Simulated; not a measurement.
# Ge_C-Bi_Si (0) in a 54-atom cell of SiC (F-43m)

Wanted: the geometry of Ge_C-Bi_Si at charge 0 in SiC (F-43m), and the states that it brings. We take a cell of 54 host atoms with 1 C and 1 Si taken out and 1 Ge and 1 Bi put in.

Program: an electronic-structure code. Level of theory: plane-wave PAW DFT, r2SCAN; relaxation and single points of a defect supercell. Results are calculated unless marked as measured.

## Step 1: Set-up

The cell holds 54 atoms: 26 Si, 26 C, 1 Ge and 1 Bi. Its edges and angles: a = 9.242 Å, b = 9.242 Å, c = 9.242 Å, α = 60.0°, β = 60.0°, γ = 60.0°. It derives from SiC (space group F-43m). Nearest the centre at fractional (0.375, 0.375, 0.542): Ge28 at 0.94 Å, Bi29 at 0.94 Å, Si27 at 2.37 Å, Si33 at 2.37 Å, Si45 at 2.37 Å, C12 at 2.37 Å, C24 at 2.37 Å, C30 at 2.37 Å.

Structure file:

```xyz
54
Lattice="0.0000 6.5349 6.5349 6.5349 0.0000 6.5349 6.5349 6.5349 0.0000" Properties=species:S:1:pos:R:3 pbc="T T T"
Si    0.0000    0.0000    0.0000
C     1.0891    1.0891    1.0891
Si    2.1783    2.1783    0.0000
C     3.2674    3.2674    1.0891
Si    4.3566    4.3566    0.0000
C     5.4457    5.4457    1.0891
Si    2.1783    0.0000    2.1783
C     3.2674    1.0891    3.2674
Si    4.3566    2.1783    2.1783
C     5.4457    3.2674    3.2674
Si    6.5349    4.3566    2.1783
C     7.6240    5.4457    3.2674
Si    4.3566    0.0000    4.3566
C     5.4457    1.0891    5.4457
Si    6.5349    2.1783    4.3566
C     7.6240    3.2674    5.4457
Si    8.7132    4.3566    4.3566
C     9.8023    5.4457    5.4457
Si    0.0000    2.1783    2.1783
C     1.0891    3.2674    3.2674
Si    2.1783    4.3566    2.1783
C     3.2674    5.4457    3.2674
Si    4.3566    6.5349    2.1783
C     5.4457    7.6240    3.2674
Si    2.1783    2.1783    4.3566
C     3.2674    3.2674    5.4457
Si    4.3566    4.3566    4.3566
Ge    5.4457    5.4457    5.4457
Bi    6.5349    6.5349    4.3566
C     7.6240    7.6240    5.4457
Si    4.3566    2.1783    6.5349
C     5.4457    3.2674    7.6240
Si    6.5349    4.3566    6.5349
C     7.6240    5.4457    7.6240
Si    8.7132    6.5349    6.5349
C     9.8023    7.6240    7.6240
Si    0.0000    4.3566    4.3566
C     1.0891    5.4457    5.4457
Si    2.1783    6.5349    4.3566
C     3.2674    7.6240    5.4457
Si    4.3566    8.7132    4.3566
C     5.4457    9.8023    5.4457
Si    2.1783    4.3566    6.5349
C     3.2674    5.4457    7.6240
Si    4.3566    6.5349    6.5349
C     5.4457    7.6240    7.6240
Si    6.5349    8.7132    6.5349
C     7.6240    9.8023    7.6240
Si    4.3566    4.3566    8.7132
C     5.4457    5.4457    9.8023
Si    6.5349    6.5349    8.7132
C     7.6240    7.6240    9.8023
Si    8.7132    8.7132    8.7132
C     9.8023    9.8023    9.8023
```

Known beforehand: the electronic dielectric constant, 7.06, and the static one, 10.43, computed on the host (DFPT, PBEsol, on the r2SCAN cell), and a cell off the functional's own equilibrium shifts the ionic part.

The cell's shortest repeat is 9.2 Å.

Spin is on, and the cell's moment is fixed at 1 μB.

## Step 2: Relaxation, r2SCAN

Random displacements of about 0.05 Å break the site symmetry at the start, so that the relaxation can reach a distorted minimum if there is one. Forces are taken on a 2×2×2 shifted mesh. The electron count is odd, so at least one spin is unpaired; this run locks the moment at 1 μB.

q0_M1.relax/input.yaml

```yaml
crystal:
  lattice:
    - [0.0, 2.17829624, 2.17829624]
    - [2.17829624, 0.0, 2.17829624]
    - [2.17829624, 2.17829624, 0.0]
  atoms:
    - { symbol: Si, position: [0.0, 0.0, 0.0] }
    - { symbol: C, position: [0.25, 0.25, 0.25] }
  supercell: [3, 3, 3]
  defects:
    - { substitution: { at: 27, symbol: Ge } }
    - { substitution: { at: 28, symbol: Bi } }
basis:
  ecutwfc: 500
  xc_grid: 2
hamiltonian:
  xc: r2scan
  pseudopotentials: { kind: paw, paw: { folder: soft_1 } }
kpoints:
  mp_grid: { grid: [2, 2, 2], shift: [0.5, 0.5, 0.5] }
magnetization:
  spin_polarized: true
  initial_magnetization: 1
  spin_locking: { lock_magnetization: hard }
scf:
  occupations: { method: fixed }
  max_iter: 80
output:
  forces: true
  charged_corrections:
    epsilon: 7.06
    static_epsilon: 10.43
    defect_position: [0.375, 0.375, 0.541667]
relax:
  f_tol: 0.02
  max_steps: 80
  random_displacement: { amplitude: 0.05, seed: 530 }
checkpoint:
  write: "../q0_M1.relax.run"
  compress: false
  write_wavefunctions: true
  write_every: 100000
```

On the command line:

```bash
$ dft run input.yaml --threads 4 --pin off --max-ram 7536MiB --backend cpu --events-out ev --progress --plain --runs-dir out
```

Numbers of over 12 decimals in the logs are rounded to 6 here.

Output:

```text
[... repeated set-up lines and file paths are left out, and long positions are rounded to six places ...]
Warning: This run holds its total moment fixed (magnetization.spin_locking.lock_magnetization: hard) and mixes its density by anderson or broyden (scf.mixing.algorithm, typed or taken by auto). [...]
Engine: dft, aarch64-unknown-linux-gnu
Pseudopotentials: kind: paw
Pseudopotential: Si, paw, valence charge 4, recommended cutoff 500 eV (meta_gga), soft_1/Si.paw
Pseudopotential: C, paw, valence charge 4, recommended cutoff 500 eV (meta_gga), soft_1/C.paw
Pseudopotential: Ge, paw, valence charge 14, recommended cutoff 500 eV (meta_gga), soft_1/Ge.paw
Pseudopotential: Bi, paw, valence charge 15, recommended cutoff 500 eV (meta_gga), soft_1/Bi.paw
Functional definition: r2SCAN
  parameter k0 = 0.174
  parameter k1 = 0.065
  parameter a1 = 4.9479
  exchange = r2scan_x(k0 = k0, k1 = k1, a1 = a1)
  correlation = r2scan_c
Crystal: 54 atoms, lattice volume = 558.142 Å³
Basis set: ecut = 500 eV, 14163 PW (Γ), exchange–correlation on 144×144×144 points (8 copies of the dense FFT grid, shifted against one another)
Bands: 173, of which v1, the nominal top of the filled ones, is band 119 counted from 1 (118 counted from 0)
Symmetry: 1 space group operations
k-points: 4 of 8 (time reversal used)
Non-local potential: Si, projectors of the file, l = 0: 2, l = 1: 2, l = 2: 1
Non-local potential: C, projectors of the file, l = 0: 2, l = 1: 2, l = 2: 1
Non-local potential: Ge, projectors of the file, l = 0: 2, l = 1: 2, l = 2: 3, l = 3: 1
Non-local potential: Bi, projectors of the file, l = 0: 2, l = 1: 2, l = 2: 2, l = 3: 1
PAW form: soft (Blöchl's): semilocal exchange-correlation on the pseudo side does not see the compensation charge
PAW frozen core: Si, regenerated for the run's functional (the file was generated under x = pbe(κ = 0.804, μ = 0.219515), c = pbe(β = 0.066725))
PAW frozen core: C, regenerated for the run's functional (the file was generated under x = pbe(κ = 0.804, μ = 0.219515), c = pbe(β = 0.066725))
PAW frozen core: Ge, regenerated for the run's functional (the file was generated under x = pbe(κ = 0.804, μ = 0.219515), c = pbe(β = 0.066725))
PAW frozen core: Bi, regenerated for the run's functional (the file was generated under x = pbe(κ = 0.804, μ = 0.219515), c = pbe(β = 0.066725))
PAW one-centre angular grid: Si, 302 points (default); XC on 160 Gauss nodes
PAW one-centre angular grid: C, 302 points (default); XC on 219 of its mesh's 2255 points in the sphere
PAW one-centre angular grid: Ge, 590 points (default); XC on 160 Gauss nodes
PAW one-centre angular grid: Bi, 590 points (default); XC on 160 Gauss nodes
Initial density: superposition of atomic densities (chi_scale 0.1, normalization cell)
Starting moments: Σ|m| = 1 μB on 54 of 54 sites
Initial wavefunctions: pseudopotential atomic-orbital guess
Functional: x = r2scan, c = r2scan; τ floored in thin density (d = 2e-4 eV/Å³)
SCF iter   1: F=—  HF=-39901.880282 eV  |F-HF|=—  |Δ(HF+E_count)|=         —  Δρ=7.26e-2 (↑7.15e-2 ↓7.26e-2)  dr2=1.44e2  dr2_τ=3.77e0  dr2_m=5.12e-3  M=1.000 μB ∫|m|=1.000 μB  β_m=1.20  ethr=3.10e-3  ⟨swp⟩=6.0  Hψ=5693  notcnv=0  defer=407
preconditioner: auto → Resta (q_TF=auto, 2.365 Å⁻¹)  ε∞=3.8  [insulator: Δε(μ)=0.065 eV  Ē_g=13.754 eV  n_scr=136 (ndim 8)  ℏωp=23.2 eV  f_vac=0.000  ε∞_Penn≈3.8]
spin=Collinear: Resta preconditioning applied to the charge; magnetization (m = ρ↑ − ρ↓) channel mixes plain (no charge-response kernel on spin).
SCF iter   2: F=—  HF=-39874.095537 eV  |F-HF|=—  |Δ(HF+E_count)|=    2.78e1  Δρ=4.23e-2 (↑4.22e-2 ↓4.23e-2)  dr2=4.76e1  dr2_τ=1.92e-1  dr2_m=1.25e-4  M=1.000 μB ∫|m|=1.023 μB  β_m=1.20  ethr=3.10e-3  ⟨swp⟩=3.0  Hψ=2380  notcnv=0  defer=416  κ⁻¹=1.0e0(r=1)
SCF iter   3: F=—  HF=-39865.100771 eV  |F-HF|=—  |Δ(HF+E_count)|=    8.99e0  Δρ=1.59e-2 (↑1.59e-2 ↓1.58e-2)  dr2=4.00e0  dr2_τ=1.75e-2  dr2_m=2.97e-4  M=1.000 μB ∫|m|=1.090 μB  β_m=1.20  ethr=3.10e-3  ⟨swp⟩=3.9  Hψ=2648  notcnv=0  defer=414  κ⁻¹=6.2e-2(r=2)
SCF iter   4: F=—  HF=-39865.428349 eV  |F-HF|=—  |Δ(HF+E_count)|=   3.28e-1  Δρ=1.05e-2 (↑1.04e-2 ↓1.05e-2)  dr2=1.43e0  dr2_τ=7.45e-3  dr2_m=1.70e-4  M=1.000 μB ∫|m|=1.073 μB  β_m=1.20  ethr=1.69e-3  ⟨swp⟩=3.0  Hψ=2172  notcnv=0  defer=416  κ⁻¹=3.5e-3(r=3)
SCF iter   5: F=—  HF=-39865.649915 eV  |F-HF|=—  |Δ(HF+E_count)|=   2.22e-1  Δρ=1.27e-3 (↑1.27e-3 ↓1.27e-3)  dr2=2.59e-2  dr2_τ=3.86e-4  dr2_m=3.90e-4  M=1.000 μB ∫|m|=1.033 μB  β_m=1.20  ethr=6.05e-4  ⟨swp⟩=3.8  Hψ=1977  notcnv=0  defer=418  κ⁻¹=8.1e-5(r=4)
SCF iter   6: F=—  HF=-39865.649889 eV  |F-HF|=—  |Δ(HF+E_count)|=   2.63e-5  Δρ=8.17e-4 (↑8.17e-4 ↓7.99e-4)  dr2=1.12e-2  dr2_τ=6.17e-5  dr2_m=3.54e-5  M=1.000 μB ∫|m|=1.038 μB  β_m=1.20  ethr=1.09e-5  ⟨swp⟩=3.0  Hψ=1909  notcnv=0  defer=420  κ⁻¹=6.9e-5(r=5)
SCF iter   7: F=—  HF=-39865.651515 eV  |F-HF|=—  |Δ(HF+E_count)|=   1.63e-3  Δρ=2.97e-4 (↑2.97e-4 ↓2.72e-4)  dr2=1.26e-3  dr2_τ=1.17e-5  dr2_m=3.29e-5  M=1.000 μB ∫|m|=1.046 μB  β_m=1.20  ethr=4.71e-6  ⟨swp⟩=3.0  Hψ=1976  notcnv=0  defer=420  κ⁻¹=9.5e-6(r=6)
SCF iter   8: F=—  HF=-39865.651599 eV  |F-HF|=—  |Δ(HF+E_count)|=   8.35e-5  Δρ=1.98e-4 (↑1.94e-4 ↓1.98e-4)  dr2=5.89e-4  dr2_τ=2.89e-6  dr2_m=5.23e-6  M=1.000 μB ∫|m|=1.041 μB  β_m=1.20  ethr=5.30e-7  ⟨swp⟩=1.8  Hψ=1858  notcnv=0  defer=420  κ⁻¹=2.5e-6(r=7)
SCF iter   9: F=—  HF=-39865.651823 eV  |F-HF|=—  |Δ(HF+E_count)|=   2.24e-4  Δρ=5.81e-5 (↑5.81e-5 ↓5.03e-5)  dr2=3.68e-5  dr2_τ=5.26e-7  dr2_m=2.39e-6  M=1.000 μB ∫|m|=1.038 μB  β_m=1.20  ethr=2.49e-7  ⟨swp⟩=2.1  Hψ=1917  notcnv=0  defer=420  κ⁻¹=4.0e-7(r=8)
SCF iter  10: F=—  HF=-39865.651841 eV  |F-HF|=—  |Δ(HF+E_count)|=   1.90e-5  Δρ=2.65e-5 (↑2.52e-5 ↓2.65e-5)  dr2=1.05e-5  dr2_τ=6.45e-8  dr2_m=1.52e-7  M=1.000 μB ∫|m|=1.039 μB  β_m=1.20  ethr=4.22e-9  ⟨swp⟩=4.6  Hψ=4217  notcnv=0  κ⁻¹=1.9e-7(r=8)
SCF iter  11: F=—  HF=-39865.651840 eV  |F-HF|=—  |Δ(HF+E_count)|=   1.85e-6  Δρ=1.05e-5 (↑1.05e-5 ↓1.04e-5)  dr2=1.67e-6  dr2_τ=1.61e-8  dr2_m=6.59e-8  M=1.000 μB ∫|m|=1.040 μB  β_m=1.20  ethr=4.22e-9  ⟨swp⟩=4.1  Hψ=4073  notcnv=0  κ⁻¹=5.5e-7(r=8)
SCF iter  12: F=-39865.651840 eV  HF=-39865.651840 eV  |F-HF|=2.26e-7  |Δ(HF+E_count)|=   3.23e-7  Δρ=5.06e-6 (↑5.06e-6 ↓4.87e-6)  dr2=3.83e-7  dr2_τ=2.79e-9  dr2_m=6.09e-9  M=1.000 μB ∫|m|=1.040 μB  ethr=7.04e-10  ⟨swp⟩=3.0  Hψ=3294  notcnv=0
SCF 1 converged in 12 iterations: F = -39865.651840 eV  dr2 = 3.83e-7
  greatest PAW one-centre occupation: 0.999 electrons in one spin orbital (limit 2), on the Ge atom at site 27 (counted from 0), in its partial waves of l = 2
[...]
relax step   6: F+E_penalty+E_count = -39879.18878396 eV  Δ(F+E_penalty+E_count) = -2.188e-3 eV  max|allowed force component| = 2.969e-2 eV/Å  Δτ_max = 0.0053 Å  (8 SCF iters, accepted)
SCF iter   1: F=—  HF=-39879.188621 eV  |F-HF|=—  |Δ(HF+E_count)|=         —  Δρ=1.47e-4 (↑1.45e-4 ↓1.47e-4)  dr2=3.99e-4  dr2_τ=1.42e-4  dr2_m=4.16e-6  M=1.000 μB ∫|m|=1.047 μB  β_m=1.20  ethr=3.70e-6  ⟨swp⟩=5.0  Hψ=2787  notcnv=0  defer=420
SCF iter   2: F=—  HF=-39879.188953 eV  |F-HF|=—  |Δ(HF+E_count)|=   3.32e-4  Δρ=1.09e-4 (↑1.09e-4 ↓1.05e-4)  dr2=2.09e-4  dr2_τ=3.37e-7  dr2_m=3.18e-7  M=1.000 μB ∫|m|=1.047 μB  β_m=1.20  ethr=1.68e-7  ⟨swp⟩=2.0  Hψ=2312  notcnv=0  defer=420  κ⁻¹=1.0e0(r=1)
SCF iter   3: F=—  HF=-39879.188946 eV  |F-HF|=—  |Δ(HF+E_count)|=   6.31e-6  Δρ=5.80e-5 (↑5.65e-5 ↓5.80e-5)  dr2=5.71e-5  dr2_τ=1.01e-7  dr2_m=4.08e-8  M=1.000 μB ∫|m|=1.047 μB  β_m=1.20  ethr=8.83e-8  ⟨swp⟩=2.8  Hψ=1798  notcnv=0  defer=406  κ⁻¹=2.2e-1(r=2)
SCF iter   4: F=—  HF=-39879.188701 eV  |F-HF|=—  |Δ(HF+E_count)|=   2.45e-4  Δρ=1.83e-5 (↑1.66e-5 ↓1.83e-5)  dr2=5.46e-6  dr2_τ=1.58e-8  dr2_m=5.09e-8  M=1.000 μB ∫|m|=1.047 μB  β_m=1.20  ethr=2.41e-8  ⟨swp⟩=2.0  Hψ=1686  notcnv=0  defer=384  κ⁻¹=8.0e-3(r=3)
SCF iter   5: F=—  HF=-39879.188703 eV  |F-HF|=—  |Δ(HF+E_count)|=   1.17e-6  Δρ=7.78e-6 (↑7.78e-6 ↓7.30e-6)  dr2=7.75e-7  dr2_τ=3.11e-9  dr2_m=2.22e-8  M=1.000 μB ∫|m|=1.047 μB  β_m=1.20  ethr=2.30e-9  ⟨swp⟩=2.0  Hψ=1852  notcnv=0  defer=384  κ⁻¹=1.7e-3(r=4)
SCF iter   6: F=—  HF=-39879.188703 eV  |F-HF|=—  |Δ(HF+E_count)|=   3.05e-7  Δρ=4.10e-6 (↑4.10e-6 ↓3.72e-6)  dr2=2.12e-7  dr2_τ=8.99e-10  dr2_m=5.01e-9  M=1.000 μB ∫|m|=1.047 μB  β_m=1.20  ethr=3.27e-10  ⟨swp⟩=2.0  Hψ=1678  notcnv=0  defer=384  κ⁻¹=5.9e-4(r=5)
SCF iter   7: F=—  HF=-39879.188703 eV  |F-HF|=—  |Δ(HF+E_count)|=   1.27e-7  Δρ=1.73e-6 (↑1.69e-6 ↓1.73e-6)  dr2=5.13e-8  dr2_τ=1.96e-10  dr2_m=3.16e-10  M=1.000 μB ∫|m|=1.047 μB  β_m=1.20  ethr=4.22e-11  ⟨swp⟩=4.5  Hψ=3995  notcnv=0  κ⁻¹=8.2e-5(r=6)
SCF iter   8: F=-39879.188703 eV  HF=-39879.188703 eV  |F-HF|=3.90e-9  |Δ(HF+E_count)|=   2.03e-8  Δρ=7.24e-7 (↑7.24e-7 ↓6.79e-7)  dr2=8.27e-9  dr2_τ=2.82e-11  dr2_m=7.34e-11  M=1.000 μB ∫|m|=1.047 μB  ethr=2.16e-11  ⟨swp⟩=3.8  Hψ=3211  notcnv=0
SCF 7 converged in 8 iterations: F = -39879.188703 eV  dr2 = 8.27e-9
relax step   7: F+E_penalty+E_count = -39879.18870298 eV  Δ(F+E_penalty+E_count) = +8.098e-5 eV  max|allowed force component| = 1.907e-2 eV/Å  Δτ_max = 0.0075 Å  (8 SCF iters, accepted)
NSCF: frozen V_eff on 4 k-points
the band table was solved once a step of the walk had ended and its energy, with any forces and stress, was formed, with the checks that follow a solve (7901 applications of the Hamiltonian). They found nothing against the state; [...]
iter 1 solved again at ethr=3.47e-12 eV; its pass at ethr=3.10e-3 eV (dr2=8.21e-9 eV) is discarded
SCF iter   1: F=—  HF=-39879.188703 eV  |F-HF|=—  |Δ(HF+E_count)|=         —  Δρ=7.23e-7 (↑7.23e-7 ↓6.78e-7)  dr2=8.23e-9  dr2_τ=2.81e-11  dr2_m=7.27e-11  M=1.000 μB ∫|m|=1.047 μB  β_m=1.20  ethr=3.47e-12  ⟨swp⟩=1.9  Hψ=4563  notcnv=0
SCF iter   2: F=-39879.188703 eV  HF=-39879.188703 eV  |F-HF|=2.66e-9  |Δ(HF+E_count)|=   2.13e-9  Δρ=5.37e-7 (↑5.37e-7 ↓5.30e-7)  dr2=4.94e-9  dr2_τ=1.39e-11  dr2_m=3.20e-12  M=1.000 μB ∫|m|=1.047 μB  ethr=3.47e-12  ⟨swp⟩=2.1  Hψ=2365  notcnv=0
SCF 8 converged in 2 iterations: F = -39879.188703 eV  dr2 = 4.94e-9
NSCF: frozen V_eff on 4 k-points
the band table was solved once a step of the walk had ended and its energy, with any forces and stress, was formed, with the checks that follow a solve (5038 applications of the Hamiltonian). They found nothing against the state; [...]
SCF converged after 2 iterations
Stability not checked: this state was not tested for a lower state beside it, because the mixer in use, unlike msr1, does not test its closes by its own steps (another_mixer; see scf.mixing.algorithm and scf.lower_state_search)
Magnetization: 1.0000 μB (119.0000 up, 118.0000 down)
Absolute magnetization: 1.0487 μB (∫|ρ↑−ρ↓|, with the PAW one-centre terms)
Spin contamination: 0.0017 ħ² per cell (⟨S²⟩ above its minimum at these occupations)
Per-site moments (μB) at R_I (Å): [(0.0040663, 0.777639), (0.00376798, 0.778619), (0.00456168, 0.761774), [... 51 left out ...]
Free energy (F): -39879.188703 eV
Harris-Foulkes:  -39879.188703 eV  (|F-HF|=2.66e-9)
Internal energy: -39879.188703 eV  (E = F + TS)
E sigma→0 (E₀):  -39879.188703 eV
Fermi energy:    12.412651 (↑ 12.537198, ↓ 10.869576) eV
--- Per-component energies (eV) ---
  E_band       = 588.079364
  E_kinetic    = 3881.629067
  E_local      = -6680.914224  (includes V_loc(G=0)·N_el)
  E_nonlocal   = 1782.840267
  E_hartree    = 2801.327393
  E_xc         = -2862.146785
  E_vxc        = -3298.081236  (∫ρ·V_xc dr)
  E_paw        = -28838.196808  (= ΣΔE_a)
  E_vpaw       = -856.254766  (= ΣTr[D̂ρ^β])
  E_aug_tail   = 0.000519  (compensation charges beyond the density's cutoff)
  E_vtau       = 156.204591  (kinetic-family band-sum trace: ∫τ·v_τ [+ j·A + Jᵃ·Aᵃ] dr)
  E_ewald      = -9960.886353
  E_core_change = -2.841781  (= ΣΔE_core)
  E_smearing   = -0.000000  (= −TS)
  E_closure    = 0.000000  (closes the sum)
  Σ components = -39879.188703   (vs F -39879.188703, Δ=0.00e0)
--- Forces (eV/Å), atoms counted from 1 ---
  atom   1  Si    -0.00029182    -0.00134296     0.00300809
  atom   2  C     -0.00225761    -0.00312926     0.00694646
  [... 9 atoms left out ...]
  atom  12  C      0.00554203     0.00314700    -0.01300916
  [... 9 atoms left out ...]
  atom  22  C      0.00144258    -0.00219347    -0.00735011
  [... 1 atom left out ...]
  atom  24  C      0.00287094     0.00834213    -0.01428160
  [... 2 atoms left out ...]
  atom  27  Si     0.01604398     0.01378106     0.00110587
  atom  28  Ge    -0.00660492    -0.00557705     0.01326795
  atom  29  Bi     0.00665492     0.00633023     0.00946215
  atom  30  C     -0.01037593    -0.01081007    -0.00328245
  [... 2 atoms left out ...]
  atom  33  Si     0.00757573    -0.00673528     0.00565234
  [... 7 atoms left out ...]
  atom  41  Si    -0.00044893    -0.01178285     0.00093460
  [... 3 atoms left out ...]
  atom  45  Si    -0.00475809     0.00524899     0.00458230
  [... 9 atoms left out ...]
  max |Σ_I F_I| component: 3.82e-3 eV/Å
--- Band table (eV; the first three rows and the last of 8) ---
  k-point 0 ↑: bands = ["-13.5232", "-13.1984", "-13.1967", "-13.0530", [... 165 left out ...] "18.6618", "18.8987", "19.0898", "19.1145"]
  k-point 1 ↑: bands = ["-13.5232", "-13.1985", "-13.1968", "-13.0529", [... 165 left out ...] "18.7673", "18.8292", "18.8748", "18.9468"]
  [... further k-points left out ...]
--- Relaxed structure (7 steps of the walk, 7 accepted, 0 SCFs on fresh bases) ---
  F+E_penalty+E_count = -39879.18870298 eV   max|allowed force component| = 1.907e-2 eV/Å
  atoms:
    - { symbol: Si, position: [0.000156, -0.001422, 0.000732] }
    - { symbol: C, position: [0.084670, 0.083090, 0.081839] }
    [... 9 atoms left out ...]
    - { symbol: C, position: [0.050555, 0.427063, 0.760891] }
    [... 9 atoms left out ...]
    - { symbol: C, position: [0.417914, 0.074153, 0.418713] }
    [... 1 atom left out ...]
    - { symbol: C, position: [0.428635, 0.048991, 0.760877] }
    [... 2 atoms left out ...]
    - { symbol: Si, position: [0.317187, 0.315588, 0.321734] }
    - { symbol: Ge, position: [0.432491, 0.430886, 0.368474] }
    - { symbol: Bi, position: [0.329443, 0.327871, 0.681161] }
    - { symbol: C, position: [0.428617, 0.427048, 0.762052] }
    [... 2 atoms left out ...]
    - { symbol: Si, position: [0.318345, 0.708150, 0.322357] }
    [... 7 atoms left out ...]
    - { symbol: Si, position: [0.673327, -0.007314, 0.667487] }
    [... 3 atoms left out ...]
    - { symbol: Si, position: [0.709763, 0.316746, 0.322356] }
    [... 9 atoms left out ...]
```

Wall time 7.3 min (4 threads of Arm Neoverse V2, shared host); peak memory 3.5 GiB.

Step by step:

```tsv
step	energy less that of the first step (eV)	largest force component (eV/Å)
1	0.0000	16.0635
2	-10.1650	3.9139
3	-13.2831	1.5470
4	-13.5089	0.5640
5	-13.5348	0.0775
6	-13.5369	0.0297
7	-13.5369	0.0191
```

The atoms that moved most (Å, from the sites as typed, ahead of the random displacement, the mean shift of all atoms taken out):

```tsv
atom	dx	dy	dz	length
Ge28	-0.215	-0.215	0.198	0.363
Si27	-0.185	-0.185	-0.220	0.342
Si45	-0.173	0.206	0.175	0.321
Si33	0.206	-0.173	0.174	0.321
C30	0.153	0.153	0.147	0.262
C12	0.146	-0.147	-0.145	0.253
C24	-0.147	0.146	-0.145	0.252
Bi29	0.066	0.066	-0.060	0.111
```

The largest force component ends at 0.0191 eV/Å, within the tolerance of 0.02 eV/Å. The energy fell by 13.54 eV, counted from the randomly displaced start.

Neighbours of the ideal centre at the end:

```tsv
atom	distance (Å)
Bi29	1.053
Ge28	1.307
C12	2.605
C24	2.614
C30	2.618
Si33	2.659
Si45	2.669
Si27	2.686
```

[end of part 1 of 2]

[Logs are printed without paths, hosts, clocks, repeated set-up lines and the standing remarks that a program may print on its own settings, such as how far it seeks lower states.]

[Hosts, paths, dates, database ids (printed as entryN), source tags and the programs' standing remarks are cut or masked in the printed files.]

[A defect's name tells the site on which it was built; relaxed atoms can leave that site.]

[For some hosts the program warned that the k-mesh of the response run may be too coarse for force constants and the static dielectric constant; such warnings are not shown here.]
